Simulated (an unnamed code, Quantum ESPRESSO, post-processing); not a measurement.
# Rh(100), 5 layers, one monolayer of S on top sites: vacuum level and surface dipole, part 6 of 6

How much energy does it take to lift an electron out of Rh(100), 5 layers, one monolayer of S on top sites, and how far do the settings matter?

Quantum ESPRESSO 7.5; plane-wave DFT, PBE, GBRV ultrasoft pseudopotentials; geometry and cross-check by the unnamed code with PAW datasets.

So far. Step 10 (Self-consistent run: Wu-Cohen, GBRV ultrasoft): The upper face goes from 5.114 eV (PBE, GBRV) to 5.160 eV, a change of +0.047 eV. Step 11 (SCF with pw.x: PW91, GBRV ultrasoft): The upper face goes from 5.114 eV (PBE, GBRV) to 5.154 eV, a change of +0.040 eV.

**12. All levels side by side**

All levels:

```
                                                  level  upper face (eV)  lower face (eV)  dipole (e Å)  CPU time (s)
                                  QE PBE GBRV, sawtooth            5.113            5.086     -0.001083             -
                                   QE PBE GBRV, ESM bc1            5.114            5.087             -             -
                      QE PBEsol GBRV ultrasoft, ESM bc1            5.171            5.204             -             -
                    QE Wu-Cohen GBRV ultrasoft, ESM bc1             5.16            5.204             -             -
                        QE PW91 GBRV ultrasoft, ESM bc1            5.154            5.146             -             -
unnamed-code PBE PAW, sawtooth (time of the whole relaxation)            5.107            5.082     -0.001003         98.09
```

The times are CPU seconds on a shared host.

**13. Self-consistent run**

Level of this step: plane-wave DFT, PBE, GBRV ultrasoft pseudopotentials (Quantum ESPRESSO 7.5).

esm.w0.in

```
&control
  prefix = 'esm.w0'
  outdir = './out'
  pseudo_dir = './pseudo'
  calculation = 'scf'
  tprnfor = .true.
/
&system
  ibrav = 0
  nat = 6
  ntyp = 2
  ecutwfc = 40
  ecutrho = 200
  occupations = 'smearing'
  smearing = 'mv'
  degauss = 0.02
  assume_isolated = 'esm'
  esm_bc = 'bc1'
/
&electrons
  conv_thr = 1e-07
  mixing_beta = 0.4
  electron_maxstep = 120
  mixing_mode = 'local-TF'
  diagonalization = 'ppcg'
/
ATOMIC_SPECIES
  Rh  102.9055  rh_pbe_v1.4.uspp.F.UPF
  S   32.0600  s_pbe_v1.4.uspp.F.UPF
CELL_PARAMETERS angstrom
  2.68700576850000 0.00000000000000 0.00000000000000
  0.00000000000000 2.68700576850000 0.00000000000000
  0.00000000000000 0.00000000000000 26.60000000000000
ATOMIC_POSITIONS crystal
  Rh  0.000000000000 0.000000000000 -0.185982623523
  Rh  0.500000000000 0.500000000000 -0.114554052123
  Rh  0.000000000000 0.000000000000 -0.043125480723
  Rh  0.500000000000 0.500000000000 0.029824645606
  Rh  0.000000000000 0.000000000000 0.102786210192
  S   0.000000000000 0.000000000000 0.185982623523
K_POINTS automatic
  7 7 1 0 0 0
```

Command:

```bash
$ OMP_NUM_THREADS=1 mpirun -n 4 pw.x -nk 2 -in esm.w0.in > esm.w0.out
```

The program printed:

```text
[banner, memory and clock lines left out]
Program PWSCF v.7.5 starts

          URL

 %%%%%%%%%%%%%%%%%%%%%%%%%%%%%%%%%%%%%%%%%%%%%%%%%%%%%%%%%%%%%%%%%%%%%%%%%%%%%%
     Error in routine iosys (1):
     PPCG diagonalization not supported anymore (Dec. 2024)
 %%%%%%%%%%%%%%%%%%%%%%%%%%%%%%%%%%%%%%%%%%%%%%%%%%%%%%%%%%%%%%%%%%%%%%%%%%%%%%

     stopping ...
[the rest left out]
```

The input was rejected at the start.

The fault put into the input: an eigensolver that this release has dropped (electrons.diagonalization = "ppcg").

The message: “iosys (1): PPCG diagonalization not supported anymore (Dec. 2024)”. This release no longer has that solver; david, paro or rmm-davidson serve.

**14. SCF with pw.x, with ATOMIC_POSITIONS = about z = c/2**

One more run, with a changed input.

esm.bad.in

```
&control
  prefix = 'esm.bad'
  outdir = './out'
  pseudo_dir = './pseudo'
  calculation = 'scf'
  tprnfor = .true.
/
&system
  ibrav = 0
  nat = 6
  ntyp = 2
  ecutwfc = 40
  ecutrho = 200
  occupations = 'smearing'
  smearing = 'mv'
  degauss = 0.02
  assume_isolated = 'esm'
  esm_bc = 'bc1'
/
&electrons
  conv_thr = 1e-07
  mixing_beta = 0.4
  electron_maxstep = 60
  mixing_mode = 'local-TF'
/
ATOMIC_SPECIES
  Rh  102.9055  rh_pbe_v1.4.uspp.F.UPF
  S   32.0600  s_pbe_v1.4.uspp.F.UPF
CELL_PARAMETERS angstrom
  2.68700576850000 0.00000000000000 0.00000000000000
  0.00000000000000 2.68700576850000 0.00000000000000
  0.00000000000000 0.00000000000000 26.60000000000000
ATOMIC_POSITIONS crystal
  Rh  0.000000000000 0.000000000000 0.312030075200
  Rh  0.500000000000 0.500000000000 0.383458646600
  Rh  0.000000000000 0.000000000000 0.454887218000
  Rh  0.500000000000 0.500000000000 0.527837344329
  Rh  0.000000000000 0.000000000000 0.600798908915
  S   0.000000000000 0.000000000000 0.683995322246
K_POINTS automatic
  10 10 1 0 0 0
```

Command:

```bash
$ OMP_NUM_THREADS=1 mpirun -n 4 pw.x -nk 4 -in esm.bad.in > esm.bad.out
```

The program printed:

```text
[banner, memory and clock lines left out]
Program PWSCF v.7.5 starts

          URL

     Message from routine setup:
     using ibrav=0 with symmetry is DISCOURAGED, use correct ibrav instead

     G-vector sticks info

     bravais-lattice index     =            0
     lattice parameter (alat)  =       5.0777  a.u.
     unit-cell volume          =    1296.0311 (a.u.)^3
     number of atoms/cell      =            6
     number of atomic types    =            2
     number of electrons       =        81.00
     number of Kohn-Sham states=           49
     kinetic-energy cutoff     =      40.0000  Ry
     charge density cutoff     =     200.0000  Ry
     scf convergence threshold =      1.0E-07
     mixing beta               =       0.4000
     number of iterations used =            8  local-TF  mixing
     Exchange-correlation=  SLA  PW   PBX  PBC
                           (   1   4   3   4   0   0   0)

     Effective Screening Medium Method
     Boundary Conditions: Vacuum-Slab-Vacuum
     total charge in unit cell        =   0.0000
     grid points for fit at edges     =        4

     celldm(1)=   5.077705  celldm(2)=   0.000000  celldm(3)=   0.000000
     celldm(4)=   0.000000  celldm(5)=   0.000000  celldm(6)=   0.000000

     crystal axes: (cart. coord. in units of alat)
               a(1) = (   1.000000   0.000000   0.000000 )
               a(2) = (   0.000000   1.000000   0.000000 )
               a(3) = (   0.000000   0.000000   9.899495 )

     reciprocal axes: (cart. coord. in units 2 pi/alat)
               b(1) = (  1.000000  0.000000  0.000000 )
               b(2) = (  0.000000  1.000000  0.000000 )
               b(3) = (  0.000000  0.000000  0.101015 )

     PseudoPot. # 1 for Rh read from file:
     ./pseudo/rh_pbe_v1.4.uspp.F.UPF
     Pseudo is Ultrasoft + core correction, Zval = 15.0
     Generated by new atomic code, or converted to UPF format
     Using radial grid of  969 points,  7 beta functions with:
                l(1) =   0
                l(2) =   0
                l(3) =   1
                l(4) =   1
                l(5) =   2
                l(6) =   2
                l(7) =   2
     Q(r) pseudized with  8 coefficients,  rinner =    1.200   1.200   1.200
                                                       1.200   1.200

     PseudoPot. # 2 for S  read from file:
     ./pseudo/s_pbe_v1.4.uspp.F.UPF
     Pseudo is Ultrasoft + core correction, Zval =  6.0
     Generated by new atomic code, or converted to UPF format
     Using radial grid of  907 points,  6 beta functions with:
                l(1) =   0
                l(2) =   0
                l(3) =   1
                l(4) =   1
                l(5) =   2
                l(6) =   2
     Q(r) pseudized with  8 coefficients,  rinner =    1.300   1.300   1.300
                                                       1.300   1.300

     atomic species   valence    mass     pseudopotential
     Rh               15.00   102.90550     Rh( 1.00)
     S                 6.00    32.06000     S ( 1.00)

      8 Sym. Ops. (no inversion) found

   Cartesian axes

     site n.     atom                  positions (alat units)
         1        Rh     tau(   1) = (   0.0000000   0.0000000   3.0889401  )
         2        Rh     tau(   2) = (   0.5000000   0.5000000   3.7960469  )
         3        Rh     tau(   3) = (   0.0000000   0.0000000   4.5031537  )
         4        Rh     tau(   4) = (   0.5000000   0.5000000   5.2253231  )
         5        Rh     tau(   5) = (   0.0000000   0.0000000   5.9476058  )
         6        S      tau(   6) = (   0.0000000   0.0000000   6.7712082  )

     number of k points=    21  Marzari-Vanderbilt smearing, width (Ry)=  0.0200
                       cart. coord. in units 2pi/alat
        k(    1) = (   0.0000000   0.0000000   0.0000000), wk =   0.0200000
        k(    2) = (   0.0000000   0.1000000   0.0000000), wk =   0.0800000
        k(    3) = (   0.0000000   0.2000000   0.0000000), wk =   0.0800000
        k(    4) = (   0.0000000   0.3000000   0.0000000), wk =   0.0800000
        k(    5) = (   0.0000000   0.4000000   0.0000000), wk =   0.0800000
        k(    6) = (   0.0000000  -0.5000000   0.0000000), wk =   0.0400000
        k(    7) = (   0.1000000   0.1000000   0.0000000), wk =   0.0800000
        k(    8) = (   0.1000000   0.2000000   0.0000000), wk =   0.1600000
        k(    9) = (   0.1000000   0.3000000   0.0000000), wk =   0.1600000
        k(   10) = (   0.1000000   0.4000000   0.0000000), wk =   0.1600000
        k(   11) = (   0.1000000  -0.5000000   0.0000000), wk =   0.0800000
        k(   12) = (   0.2000000   0.2000000   0.0000000), wk =   0.0800000
        k(   13) = (   0.2000000   0.3000000   0.0000000), wk =   0.1600000
        k(   14) = (   0.2000000   0.4000000   0.0000000), wk =   0.1600000
        k(   15) = (   0.2000000  -0.5000000   0.0000000), wk =   0.0800000
        k(   16) = (   0.3000000   0.3000000   0.0000000), wk =   0.0800000
        k(   17) = (   0.3000000   0.4000000   0.0000000), wk =   0.1600000
        k(   18) = (   0.3000000  -0.5000000   0.0000000), wk =   0.0800000
        k(   19) = (   0.4000000   0.4000000   0.0000000), wk =   0.0800000
        k(   20) = (   0.4000000  -0.5000000   0.0000000), wk =   0.0800000
        k(   21) = (  -0.5000000  -0.5000000   0.0000000), wk =   0.0200000

     Dense  grid:    62047 G-vectors     FFT dimensions: (  24,  24, 240)

     Smooth grid:    44311 G-vectors     FFT dimensions: (  24,  24, 216)

[MPI's abort notice left out]

 %%%%%%%%%%%%%%%%%%%%%%%%%%%%%%%%%%%%%%%%%%%%%%%%%%%%%%%%%%%%%%%%%%%%%%%%%%%%%%
     Error in routine esm_check (4):
     incorrect atomic position for ESM
 %%%%%%%%%%%%%%%%%%%%%%%%%%%%%%%%%%%%%%%%%%%%%%%%%%%%%%%%%%%%%%%%%%%%%%%%%%%%%%

     stopping ...
[the rest left out]
```

The program refused the input before any cycle.

The program's message: “Error in routine esm_check (4): incorrect atomic position for ESM”

The change that led to it: ATOMIC_POSITIONS = "about z = c/2".

The message: “esm_check (4): incorrect atomic position for ESM”. ESM wants the slab about z = 0 inside the cell and no k-points along the normal.

**15. A check by hand**

In the first self-consistent run, on its own zero, the Fermi level is 5.524 eV and the upper vacuum level 10.637 eV: φ = 10.637 − (5.524) = 5.113 eV.

**16. Outcome**

| Item | Value |
| --- | --- |
| work function of the covered face, PBE, GBRV | 5.11 eV |
| work function of the bare face, PBE, GBRV | 5.09 eV |
| covered face by ESM | 5.11 eV |
| dipole along the normal | -0.00108 e·Å |
| covered face by the unnamed code | 5.11 eV |

At the first level (PBE, GBRV ultrasoft) the work function comes to 5.11 eV on the upper face and 5.09 eV on the lower. The S layer ends 2.21 Å above the top metal plane and leaves the work function within 0.05 eV of the bare face. This is the step −180.95 p/A = +0.03 eV of the slab's dipole p = -0.001083 e Å, which the dipole correction builds in. The bare face is held at bulk positions, so it is no relaxed clean surface. ESM differs from the periodic treatment by +0 meV on the upper face and +1 meV on the lower. Over the levels tried the upper face spans 5.11 eV (unnamed-code PBE PAW, sawtooth) to 5.17 eV (QE PBEsol GBRV ultrasoft, ESM bc1). Quantum ESPRESSO and the unnamed code give 5.11 and 5.11 eV for the upper face, which agree. The unnamed code ran with Fermi-Dirac smearing of 0.1 eV against cold smearing of 0.02 Ry, which alone can move a level by some tens of meV. With 10×10 points and so few layers the values hold to some 0.05 to 0.1 eV. The slab is cut at a tabulated measured bulk lattice constant, given to two decimals. A full 1×1 monolayer may not be the stable structure at this coverage.

[Logs are printed without paths, hosts, clocks, repeated set-up lines and the standing remarks that a program may print on its own settings, such as how far it seeks lower states.]

[Hosts, paths, dates, database ids (printed as entryN), source tags and the programs' standing remarks are cut or masked in the printed files.]

[Maps of the electrostatic potential energy from the unnamed code leave out the sawtooth potential of an applied field or a dipole correction, so their vacuum need not be flat; planar profiles and work functions include it.]
